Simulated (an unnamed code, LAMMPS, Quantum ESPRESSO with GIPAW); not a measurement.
# Melt-quench, DFT and GIPAW on a model aluminosilicate glass

Aim: build a small model, relax it by DFT, and compute the NMR parameters of every atom, sorted by its surroundings. The system is an aluminosilicate glass of 27 atoms, Si4Al6O17.

## (1) Making the glass

A disordered network takes many picoseconds of dynamics to form, which is cheap only with a classical potential.

4 SiO2 and 3 Al2O3 are placed at random in a cube, melted at 4000 K and cooled at 50 K/ps under a pair potential with partial charges, then annealed from 600 K and put through a short minimisation. The parameters are a working set for making starting structures, not a validated force field for this composition.

The input, glass.data:

```
glass

27 atoms
3 atom types

0 7.1531 xlo xhi
0 7.1531 ylo yhi
0 7.1531 zlo zhi

Masses

1 28.085 # Si
2 26.982 # Al
3 15.999 # O

Atoms # charge

1 1 2.4000 1.9702 0.0672 0.7503
2 1 2.4000 1.0031 5.3841 4.5322
3 1 2.4000 6.0594 1.5080 5.0650
4 1 2.4000 2.7460 1.5610 4.4237
5 2 1.8000 4.3004 3.6967 0.2197
6 2 1.8000 1.2618 3.5954 6.9917
7 2 1.8000 2.3381 1.9446 2.5031
8 2 1.8000 2.8525 1.7687 0.0221
9 2 1.8000 5.6336 5.3832 4.2269
10 2 1.8000 6.0207 4.1138 1.1511
11 3 -1.2000 6.2935 5.5383 7.0355
12 3 -1.2000 5.3491 1.3611 2.5136
13 3 -1.2000 1.2785 6.4759 2.3059
14 3 -1.2000 6.8126 6.3365 1.4452
15 3 -1.2000 4.8788 1.6887 6.7536
16 3 -1.2000 3.9060 5.8686 2.8480
17 3 -1.2000 6.8779 0.0944 3.0684
18 3 -1.2000 0.5193 4.3792 2.6265
19 3 -1.2000 2.9913 4.5387 6.1340
20 3 -1.2000 2.4748 6.6684 4.6582
21 3 -1.2000 3.8191 6.3759 0.3921
22 3 -1.2000 1.5085 3.2054 4.8473
23 3 -1.2000 4.5766 6.6917 5.5095
24 3 -1.2000 4.7717 4.0007 2.5640
25 3 -1.2000 1.7969 5.5267 0.2978
26 3 -1.2000 6.8746 3.0241 6.3577
27 3 -1.2000 7.1238 1.6410 2.1262
```

The input, in.glass:

```
units metal
atom_style charge
boundary p p p
read_data glass.data
pair_style hybrid/overlay coul/dsf 0.25 8.0 pedone 5.5
pair_coeff * * coul/dsf
pair_coeff 1 1 pedone 0 1 1 20 # Si-Si
pair_coeff 1 2 pedone 0 1 1 20 # Si-Al
pair_coeff 1 3 pedone 0.340554 2.0067 2.1 1 # Si-O
pair_coeff 2 2 pedone 0 1 1 20 # Al-Al
pair_coeff 2 3 pedone 0.361581 1.900442 2.164818 0.9 # Al-O
pair_coeff 3 3 pedone 0.042395 1.379316 3.618701 22 # O-O
neigh_modify every 1 delay 0 check yes one 4000
minimize 1e-6 1e-6 300 3000
reset_timestep 0
timestep 0.001
velocity all create 4000 6678 mom yes rot yes
thermo_style custom step temp pe press vol density
thermo 5000
fix 1 all nvt temp 4000 4000 0.1
run 20000
unfix 1
timestep 0.002
thermo 3083
dump 1 all custom 7400 quench.dump id type xs ys zs
dump_modify 1 sort id
fix 2 all nvt temp 4000 300 0.1
run 37000
unfix 2
undump 1
thermo 2500
fix 3 all npt temp 600 300 0.1 iso 1.0 1.0 1.0
run 15000
unfix 3
fix 4 all box/relax iso 0.0
minimize 1e-10 1e-8 2000 20000
write_dump all custom final.dump id type xs ys zs modify sort id
```

On the command line:

```sh
> lmp -in in.glass -log none -nocite
```

Numbers of over 12 decimals in the logs are rounded to 6 here.

The log of the run:

```text
LAMMPS
  orthogonal box = (0 0 0) to (7.1531 7.1531 7.1531)
  27 atoms
   Step          Temp          E_pair         E_mol          TotEng         Press
         0   0             -196.67029      0             -196.67029      169311.57
       109   0             -414.11273      0             -414.11273     -65137.313
109 steps with 27 atoms
Minimization stats:
  Stopping criterion = linesearch alpha is zero
  Energy initial, next-to-last, final =
     -196.670289588072  -414.112731507005  -414.112731507005
   Step          Temp          PotEng         Press          Volume        Density
         0   4000          -414.11273     -25905.879      366.00152      2.4781626
      5000   2887.4762     -399.43013     -67061.698      366.00152      2.4781626
     10000   3826.2708     -398.76013     -32362.332      366.00152      2.4781626
     15000   3770.9321     -397.56012     -51666.139      366.00152      2.4781626
     20000   4023.0091     -402.16655      6676.1457      366.00152      2.4781626
20000 steps with 27 atoms
   Step          Temp          PotEng         Press          Volume        Density
     20000   4023.0091     -402.16655      6676.1457      366.00152      2.4781626
     21581   3814.6059     -400.06193     -47292.549      366.00152      2.4781626
     24664   2189.1737     -402.54178     -36916.481      366.00152      2.4781626
     27747   3397.5777     -401.83934     -41528.029      366.00152      2.4781626
     30830   3230.9657     -401.55309      12613.16       366.00152      2.4781626
     33913   2702.0128     -406.2514      -32059.101      366.00152      2.4781626
     36996   2173.7419     -406.3791      -44559.341      366.00152      2.4781626
     40079   2122.9116     -409.15148      70.375859      366.00152      2.4781626
     43162   1708.7314     -409.16973     -58240.65       366.00152      2.4781626
     46245   1237.7166     -411.55344     -40184.144      366.00152      2.4781626
     49328   829.43556     -411.76026     -50319.351      366.00152      2.4781626
     52411   835.81747     -412.65179     -43552.965      366.00152      2.4781626
     55494   423.32177     -413.30517     -43891.315      366.00152      2.4781626
     57000   416.44194     -414.28913     -57689.611      366.00152      2.4781626
37000 steps with 27 atoms
   Step          Temp          PotEng         Press          Volume        Density
     57000   416.44194     -414.28913     -57689.611      366.00152      2.4781626
     57500   550.44783     -413.80566      10007.827      340.45913      2.6640827
     60000   462.47052     -414.29121      3786.3434      330.73715      2.7423931
     62500   505.97861     -413.9074       42361.259      335.85639      2.7005925
     65000   388.63162     -414.44792     -29776.092      343.80072      2.638189
     67500   374.41227     -414.85424      9494.0813      336.39231      2.6962902
     70000   303.43946     -415.17905     -5751.5539      339.53969      2.6712967
     72000   293.95859     -414.94342     -1725.9298      338.21746      2.6817399
15000 steps with 27 atoms
WARNING: Energy due to 1 extra global DOFs will be included in minimizer energies
   Step          Temp          PotEng         Press          Volume        Density
     72000   293.95859     -414.94342     -1725.9298      338.21746      2.6817399
     72152   293.95859     -416.07448      3264.0987      335.69089      2.701924
152 steps with 27 atoms
Minimization stats:
  Stopping criterion = linesearch alpha is zero
  Energy initial, next-to-last, final =
     -414.943416177358  -416.074476721567  -416.074476721567
```

## (2) DFT relaxation

Shieldings move by ppm for hundredths of an ångström, so the atoms must first be relaxed by DFT. Cell and atoms are free.

This step: DFT, PBE, plane waves, PAW, scalar-relativistic, relaxation; PAW set soft_1 (unnamed code).

The input, input.yaml:

```yaml
crystal:
  lattice:
    - [6.9499207246, 0.0, 0.0]
    - [0.0, 6.9499207246, 0.0]
    - [0.0, 0.0, 6.9499207246]
  atoms:
    - { symbol: Si, position: [0.945778, 0.617105, 0.542474] }
    - { symbol: Si, position: [0.900752, 0.178145, 0.653575] }
    - { symbol: Si, position: [0.272837, 0.48941, 0.256583] }
    - { symbol: Si, position: [0.928389, 0.287916, 0.081351] }
    - { symbol: Al, position: [0.590764, 0.211343, 0.380778] }
    - { symbol: Al, position: [0.204136, 0.91554, 0.719103] }
    - { symbol: Al, position: [0.579049, 0.859833, 0.498189] }
    - { symbol: Al, position: [0.236624, 0.03207, 0.18601] }
    - { symbol: Al, position: [0.903709, 0.754482, 0.035882] }
    - { symbol: Al, position: [0.460354, 0.783314, 0.934438] }
    - { symbol: O, position: [0.345651, 0.61862, 0.082718] }
    - { symbol: O, position: [0.925231, 0.175622, 0.881941] }
    - { symbol: O, position: [0.440453, 0.998354, 0.329614] }
    - { symbol: O, position: [0.157251, 0.283087, 0.176809] }
    - { symbol: O, position: [0.443707, 0.399431, 0.376074] }
    - { symbol: O, position: [0.309481, 0.990326, 0.941189] }
    - { symbol: O, position: [0.686452, 0.818853, 0.970612] }
    - { symbol: O, position: [0.764797, 0.717529, 0.449968] }
    - { symbol: O, position: [0.419407, 0.7897, 0.672245] }
    - { symbol: O, position: [0.125849, 0.590997, 0.399263] }
    - { symbol: O, position: [0.09423, 0.080533, 0.576676] }
    - { symbol: O, position: [0.770152, 0.226865, 0.22463] }
    - { symbol: O, position: [0.700425, 0.084182, 0.578418] }
    - { symbol: O, position: [0.88643, 0.399778, 0.595681] }
    - { symbol: O, position: [0.034378, 0.90428, 0.169878] }
    - { symbol: O, position: [0.021742, 0.741898, 0.731361] }
    - { symbol: O, position: [0.913656, 0.512068, 0.047916] }
  symmetry: { detect: false }
kpoints:
  mp_grid: { grid: [2, 2, 2] }
scf:
  occupations: { method: fermi_dirac, width: 0.05 }
hamiltonian:
  xc: pbe
  pseudopotentials: { kind: paw, paw: { folder: soft_1 } }
output:
  forces: true
  stress: true
relax:
  f_tol: 0.04
  max_steps: 100
  escape_saddle: false
  cell: { stress_tol: 0.4, fix: [] }
```

On the command line:

```sh
> dft run input.yaml --threads 4 --pin off --max-ram 14336MiB --backend cpu --events-out ev --progress --plain --runs-dir out
```

The log of the run:

```text
Engine: dft, aarch64-unknown-linux-gnu
Pseudopotentials: kind: paw
Pseudopotential: Si, paw, valence charge 4, recommended cutoff 420 eV (normal), soft_1/Si.paw
Pseudopotential: Al, paw, valence charge 3, recommended cutoff 420 eV (normal), soft_1/Al.paw
Pseudopotential: O, paw, valence charge 6, recommended cutoff 420 eV (normal), soft_1/O.paw
Functional definition: PBE
  parameter kappa = 0.804
  parameter beta = 0.066725
  exchange = pbe_x(kappa = kappa, mu = beta*pi^2/3)
  correlation = pbe_c(beta = beta)
Crystal: 27 atoms, lattice volume = 335.691 Å³
Basis set: ecut = 420 eV, 6619 PW (Γ), exchange–correlation on 96×96×96 points (8 copies of the dense FFT grid, shifted against one another)
Bands: 95, of which v1, the nominal top of the filled ones, is band 68 counted from 1 (67 counted from 0)
Symmetry: 1 space group operations
k-points: 8
Non-local potential: Si, projectors of the file, l = 0: 2, l = 1: 2, l = 2: 1
Non-local potential: Al, projectors of the file, l = 0: 2, l = 1: 2, l = 2: 1
Non-local potential: O, projectors of the file, l = 0: 2, l = 1: 2, l = 2: 1
PAW form: soft (Blöchl's): semilocal exchange-correlation on the pseudo side does not see the compensation charge
PAW one-centre angular grid: Si, 110 points (default); XC on 64 Gauss nodes
PAW one-centre angular grid: Al, 110 points (default); XC on 64 Gauss nodes
PAW one-centre angular grid: O, 110 points (default); XC on 64 Gauss nodes
Initial density: superposition of atomic densities (chi_scale 0.1, normalization cell, long waves kept (reshape's long-wave potential 0.09 eV rms))
Initial wavefunctions: pseudopotential atomic-orbital guess
Functional: x = pbe(κ = 0.804, μ = 0.219515), c = pbe(β = 0.066725)
SCF iter   1: F=—  HF=-15462.615233 eV  |F-HF|=—  |Δ(HF+E_count)|=         —  Δρ=1.37e-1  dr2=6.08e1  ethr=3.10e-3  ⟨swp⟩=6.0  Hψ=3421  notcnv=0  defer=53
preconditioner: auto → Resta (q_TF=auto, 2.347 Å⁻¹)  ε∞=2.8  [insulator: Δε(μ)=6.275 eV  Ē_g=17.575 eV  σ=0.050 eV  W_gap=1.00  n_scr=80 (ndim 8)  ℏωp=23.6 eV  f_vac=0.063  D(μ)=0.00/eV (n_scr^D=0)  ε∞_Penn≈2.8]
SCF iter   2: F=—  HF=-15445.696363 eV  |F-HF|=—  |Δ(HF+E_count)|=    1.69e1  Δρ=4.63e-2  dr2=3.54e0  ethr=3.10e-3  ⟨swp⟩=4.0  Hψ=1924  notcnv=0  defer=170
SCF iter   3: F=—  HF=-15445.191879 eV  |F-HF|=—  |Δ(HF+E_count)|=   5.04e-1  Δρ=2.26e-2  dr2=1.19e0  ethr=2.60e-3  ⟨swp⟩=2.0  Hψ=926  notcnv=0  defer=170
SCF iter   4: F=—  HF=-15445.132218 eV  |F-HF|=—  |Δ(HF+E_count)|=   5.97e-2  Δρ=4.95e-3  dr2=6.57e-2  ethr=8.73e-4  ⟨swp⟩=4.0  Hψ=1167  notcnv=0  defer=170
SCF iter   5: F=—  HF=-15445.129430 eV  |F-HF|=—  |Δ(HF+E_count)|=   2.79e-3  Δρ=1.62e-3  dr2=9.45e-3  ethr=4.83e-5  ⟨swp⟩=2.1  Hψ=1406  notcnv=0  defer=170
SCF iter   6: F=—  HF=-15445.136872 eV  |F-HF|=—  |Δ(HF+E_count)|=   7.44e-3  Δρ=5.88e-4  dr2=1.34e-3  ethr=6.95e-6  ⟨swp⟩=2.0  Hψ=1059  notcnv=0  defer=170
SCF iter   7: F=—  HF=-15445.137499 eV  |F-HF|=—  |Δ(HF+E_count)|=   6.27e-4  Δρ=3.63e-4  dr2=3.72e-4  ethr=9.82e-7  ⟨swp⟩=2.0  Hψ=1095  notcnv=0  defer=170
SCF iter   8: F=—  HF=-15445.137465 eV  |F-HF|=—  |Δ(HF+E_count)|=   3.45e-5  Δρ=6.13e-5  dr2=1.54e-5  ethr=2.74e-7  ⟨swp⟩=2.0  Hψ=1041  notcnv=0  defer=170
SCF iter   9: F=—  HF=-15445.137986 eV  |F-HF|=—  |Δ(HF+E_count)|=   5.21e-4  Δρ=4.22e-5  dr2=4.44e-6  ethr=1.13e-8  ⟨swp⟩=2.0  Hψ=1134  notcnv=0  defer=170
SCF iter  10: F=—  HF=-15445.137985 eV  |F-HF|=—  |Δ(HF+E_count)|=   7.05e-7  Δρ=1.04e-5  dr2=3.32e-7  ethr=3.27e-9  ⟨swp⟩=2.0  Hψ=1099  notcnv=0  defer=170
SCF iter  11: F=-15445.137985 eV  HF=-15445.137985 eV  |F-HF|=2.15e-8  |Δ(HF+E_count)|=   1.99e-7  Δρ=3.83e-6  dr2=4.58e-8  ethr=7.35e-11  ⟨swp⟩=4.4  Hψ=2427  notcnv=0
SCF 1 converged in 11 iterations: F = -15445.137985 eV  dr2 = 4.58e-8
[...]
SCF converged after 4 iterations
Free energy (F): -15446.729337 eV
Harris-Foulkes:  -15446.729337 eV  (|F-HF|=5.74e-9)
Internal energy: -15446.729337 eV  (E = F + TS)
E sigma→0 (E₀):  -15446.729337 eV
Fermi energy:    5.178919 eV
--- Per-component energies (eV) ---
  E_band       = -527.574057
  E_kinetic    = 3236.100531
  E_local      = -8836.012032  (includes V_loc(G=0)·N_el)
  E_nonlocal   = 1035.373067
  E_hartree    = 3376.688396
  E_xc         = -1681.003139
  E_vxc        = -1934.577917  (∫ρ·V_xc dr)
  E_paw        = -7643.468915  (= ΣΔE_a)
  E_vpaw       = -781.850223  (= ΣTr[D̂ρ^β])
  E_aug_tail   = 0.013662  (compensation charges beyond the density's cutoff)
  E_ewald      = -4934.420908
  E_smearing   = -0.000000  (= −TS)
  E_closure    = -0.000000  (closes the sum)
  Σ components = -15446.729337   (vs F -15446.729337, Δ=0.00e0)
--- Forces (eV/Å), atoms counted from 1 ---
  atom   1  Si     0.00745372     0.00866723    -0.00664023
  atom   2  Si     0.00677114    -0.01083445     0.00737806
  atom   3  Si    -0.00906902     0.00546661    -0.00930882
  atom   4  Si     0.00049780     0.01774529    -0.00123522
  atom   5  Al    -0.00823602     0.00446640     0.00134656
  atom   6  Al     0.00503802     0.00344201    -0.01000722
  atom   7  Al    -0.00449243    -0.00586779     0.00015942
  atom   8  Al    -0.00431220     0.00146593     0.00045149
  atom   9  Al     0.00116714    -0.00415887     0.00753996
  atom  10  Al     0.00111307    -0.01137006    -0.00440418
  atom  11  O     -0.00048477    -0.00658684     0.00124559
  atom  12  O     -0.00077164    -0.00330912    -0.01050826
  atom  13  O     -0.00539785    -0.00007872     0.00757680
  atom  14  O      0.00007418    -0.01003304     0.00043238
[...]
atom  23  O      0.00051079    -0.00409574    -0.00100903
  atom  24  O     -0.00319442    -0.00466784    -0.00118142
  atom  25  O      0.00624455    -0.00004787    -0.00463901
  atom  26  O      0.00135039     0.00672050     0.00587021
  atom  27  O     -0.00314974    -0.00198564     0.00471436
  max |Σ_I F_I| component: 3.24e-5 eV/Å
--- Stress (GPa, compression-positive) ---
       -0.007002      -0.014220      -0.023456
       -0.014235       0.023483      -0.005241
       -0.023454      -0.005222       0.039564
  P = ⅓ Tr σ = 0.0187 GPa (0.187 kbar)
--- Relaxed structure (8 steps of the walk, 8 accepted, 2 SCFs on fresh bases) ---
  F+E_penalty+E_count = -15446.72933711 eV   max|allowed force component| = 1.775e-2 eV/Å   (the final SCF, on the basis selected at the relaxed cell)
  cell:  # Å, volume = 353.1470 Å³
    - [7.154355, -0.028964, -0.087588]
    - [-0.028964, 7.153628, -0.183113]
    - [-0.087588, -0.183113, 6.906043]
  atoms:
    - { symbol: Si, position: [0.948030, 0.620582, 0.547415] }
    - { symbol: Si, position: [0.912282, 0.190962, 0.649188] }
    - { symbol: Si, position: [0.269570, 0.482337, 0.260334] }
    - { symbol: Si, position: [0.929283, 0.301164, 0.078050] }
    - { symbol: Al, position: [0.587882, 0.212420, 0.365419] }
    - { symbol: Al, position: [0.201163, 0.927463, 0.724082] }
    - { symbol: Al, position: [0.584761, 0.869442, 0.518006] }
    - { symbol: Al, position: [0.223531, 0.022086, 0.196944] }
    - { symbol: Al, position: [0.910026, 0.751427, 0.00206773] }
    - { symbol: Al, position: [0.454210, 0.765444, 0.936679] }
    - { symbol: O, position: [0.344659, 0.601192, 0.083770] }
    - { symbol: O, position: [0.929590, 0.163499, 0.880998] }
    - { symbol: O, position: [0.443595, 0.999550, 0.336715] }
    - { symbol: O, position: [0.150079, 0.275656, 0.183563] }
    - { symbol: O, position: [0.438081, 0.398531, 0.387858] }
    - { symbol: O, position: [0.311405, 0.976487, 0.957453] }
    - { symbol: O, position: [0.685339, 0.800196, 0.939710] }
    - { symbol: O, position: [0.762969, 0.715937, 0.461575] }
    - { symbol: O, position: [0.405578, 0.792958, 0.666641] }
    - { symbol: O, position: [0.126770, 0.597928, 0.404844] }
    - { symbol: O, position: [0.099609, 0.087331, 0.567458] }
    - { symbol: O, position: [0.766763, 0.238170, 0.212053] }
    - { symbol: O, position: [0.705481, 0.100284, 0.569869] }
    - { symbol: O, position: [0.891664, 0.409053, 0.604716] }
    - { symbol: O, position: [0.020552, 0.897936, 0.175021] }
    - { symbol: O, position: [0.024536, 0.748227, 0.747029] }
    - { symbol: O, position: [0.934274, 0.515019, 0.035917] }
```

Run time: 38 s. Hardware: 4 threads of Arm Neoverse V1, shared host; peak memory 1 GiB.

Step by step:

```
step  energy less that of the first step (eV)  largest force component (eV/Å)  pressure (GPa)  volume (Å³)
   1                                   0.0000                          1.7945           11.50       335.69
   2                                  -0.8726                          1.3982            5.81       345.89
   3                                  -1.3367                          0.6734           -0.31       357.38
   4                                  -1.4427                          0.6998            0.34       351.39
   5                                  -1.5164                          0.1672            0.09       351.30
   6                                  -1.5225                          0.1199            0.02       351.99
   7                                  -1.5252                          0.0299           -0.01       352.07
  8*                                  -1.5890                          0.0300            0.31       352.07
   9                                  -1.5891                          0.0177            0.02       353.15
 10*                                  -1.5914                          0.0177            0.02       353.15
```

Relaxation steps marked * repeat the geometry before them on a plane-wave basis chosen anew for their cell, so energy and pressure can jump there.

```
     cell as run  before  after  change
           a (Å)   6.950  7.155  +3.0 %
           b (Å)   6.950  7.156  +3.0 %
           c (Å)   6.950  6.909  -0.6 %
           α (°)   90.00  92.98  +3.3 %
           β (°)   90.00  91.42  +1.6 %
           γ (°)   90.00  90.45  +0.5 %
volume (Å³/atom)   12.43  13.08  +5.2 %
```

The atoms that moved most (Å, as changes of fractional coordinates times the final cell):

```
atom      dx      dy      dz  length
 O17  -0.005  -0.128  -0.210   0.246
 Al9   0.048  -0.016  -0.234   0.239
 O27   0.148   0.023  -0.085   0.173
 Al7   0.039   0.065   0.135   0.154
 O16   0.013  -0.102   0.115   0.154
 Al8  -0.094  -0.073   0.078   0.143
 O23   0.036   0.117  -0.062   0.137
Al10  -0.044  -0.128   0.019   0.137
```

The relaxed structure:

```xyz
27
Lattice="7.1544 -0.0290 -0.0876 -0.0290 7.1536 -0.1831 -0.0876 -0.1831 6.9060" Properties=species:S:1:pos:R:3 pbc="T T T"
Si    6.7166    4.3117    3.5838
Si    6.4644    1.2208    4.3685
Si    1.8918    3.3950    1.6859
Si    6.6329    2.1132    0.4025
Al    4.1678    1.4356    2.4332
Al    1.3489    6.4963    4.8131
Al    4.1130    6.1079    3.3669
Al    1.5813    0.1155    1.3365
Al    6.4887    5.3487   -0.2030
Al    3.1454    5.2910    6.2888
O     2.4411    4.2754    0.4382
O     6.5687    0.9814    5.9729
O     3.1152    7.0759    2.1035
O     1.0497    1.9340    1.2041
O     3.0887    2.7672    2.5672
O     2.1158    6.8011    6.4061
O     4.7977    5.5324    6.2831
O     5.3974    5.0149    2.9897
O     2.8203    5.5387    4.4231
O     0.8542    4.1995    2.6753
O     0.6604    0.5179    3.8942
O     5.4602    1.6427    1.3537
O     4.9944    0.5926    3.8554
O     6.3145    2.7897    4.0232
O     0.1057    6.3909    1.0425
O     0.0884    5.2150    5.0199
O     6.6661    3.6506    0.0719
```

(Continued in part 2 of 3.)

[Banner, clock, file and message-heading lines were taken out of the pw.x and gipaw.x logs.]

[Logs are printed without paths, hosts, clocks, repeated set-up lines and the standing remarks that a program may print on its own settings, such as how far it seeks lower states.]

[Hosts, paths, dates, database ids (printed as entryN), source tags and the programs' standing remarks are cut or masked in the printed files.]

[Where a shifted k mesh is named, it is that of the shielding runs; field gradients and relaxations by the unnamed code can have run on the unshifted mesh.]

[This study's Quantum ESPRESSO runs used a patched development version (8.0dev).]
